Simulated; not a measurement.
The crystal is MoS2 (2H monolayer).

The cell holds 3 atoms: 1 Mo and 2 S. Its edges and angles: a = 3.117 Å, b = 3.117 Å, c = 29.500 Å, α = 90.0°, β = 90.0°, γ = 120.0°. Vacuum lies along c.

```xyz
3
Lattice="3.1167 0.0000 0.0000 -1.5583 2.6991 0.0000 0.0000 0.0000 29.5000" Properties=species:S:1:pos:R:3
Mo    0.0000    1.7994   14.7500
S     1.5583    0.8997   16.3143
S     1.5583    0.8997   13.1857
```

The structure was relaxed with PBEsol-D3(BJ). The runs that relaxed it are not among those shown. PAW set soft_2, made with PBE.

Gaps computed with an electronic-structure code without a self-energy: PBEsol 1.90 eV, PBEsol+SOC 1.82 eV and HSE06 2.39 eV.

Estimate the G0W0@PBEsol gap with 9×9×1 mesh, 481 empty bands, screening to 90 eV, default PAW files.

About 2.65 eV: on its mesh the run moves the gap from 1.90 eV by +0.75 eV. A band edge moves to another state on the way. Among the scalar-relativistic levels given, HSE06 is nearest (−0.26 eV). Spin-orbit coupling is not in that value; its −0.08 eV at the PBEsol level would bring it to about 2.57 eV. Bands and cutoff are finite, so the gap is not at the basis limit. The miss can reach some tenths of an eV and take either sign; the mesh is an error of its own. The mesh in the plane is coarse for a sheet; gap and any exciton binding can still move on denser ones. The many-body steps are scalar-relativistic: spin-orbit coupling is not in them.

Measured cost of this study's runs, whether or not they are used above (MoS2, 3 atoms, k-mesh 9×9×1, cutoff 420 eV), all on 1 × NVIDIA H100 80GB HBM3 (shared by up to 6 runs) with 3 threads of AMD EPYC 7R13 (Zen 3), shared host:

| run | level | empty bands | screening cutoff | frequencies | wall time |
| --- | --- | --- | --- | --- | --- |
| SCF and bands | PBEsol | – | – | – | 6.3 s |
| G0W0 | PBEsol | 481 | 90 eV | contour deformation | 60 s |
| SCF and bands | HSE06 | – | – | – | 14 s |
| SCF and bands | PBEsol, spin-orbit | – | – | – | 6.3 s |

[Paths, hosts, dates, memory and timing lines, banners, echoed tables and standing remarks are left out of the program output.]

[Logs are printed without paths, hosts, clocks, repeated set-up lines and the standing remarks that a program may print on its own settings, such as how far it seeks lower states.]

[Runs of the session that timed out or met a known fault of the program may be left out.]

[Cells called generated may have been cut or substituted from an entry of the Crystallography Open Database or the Materials Project.]

[Hosts, paths, dates, database ids (printed as entryN), source tags and the programs' standing remarks are cut or masked in the printed files.]
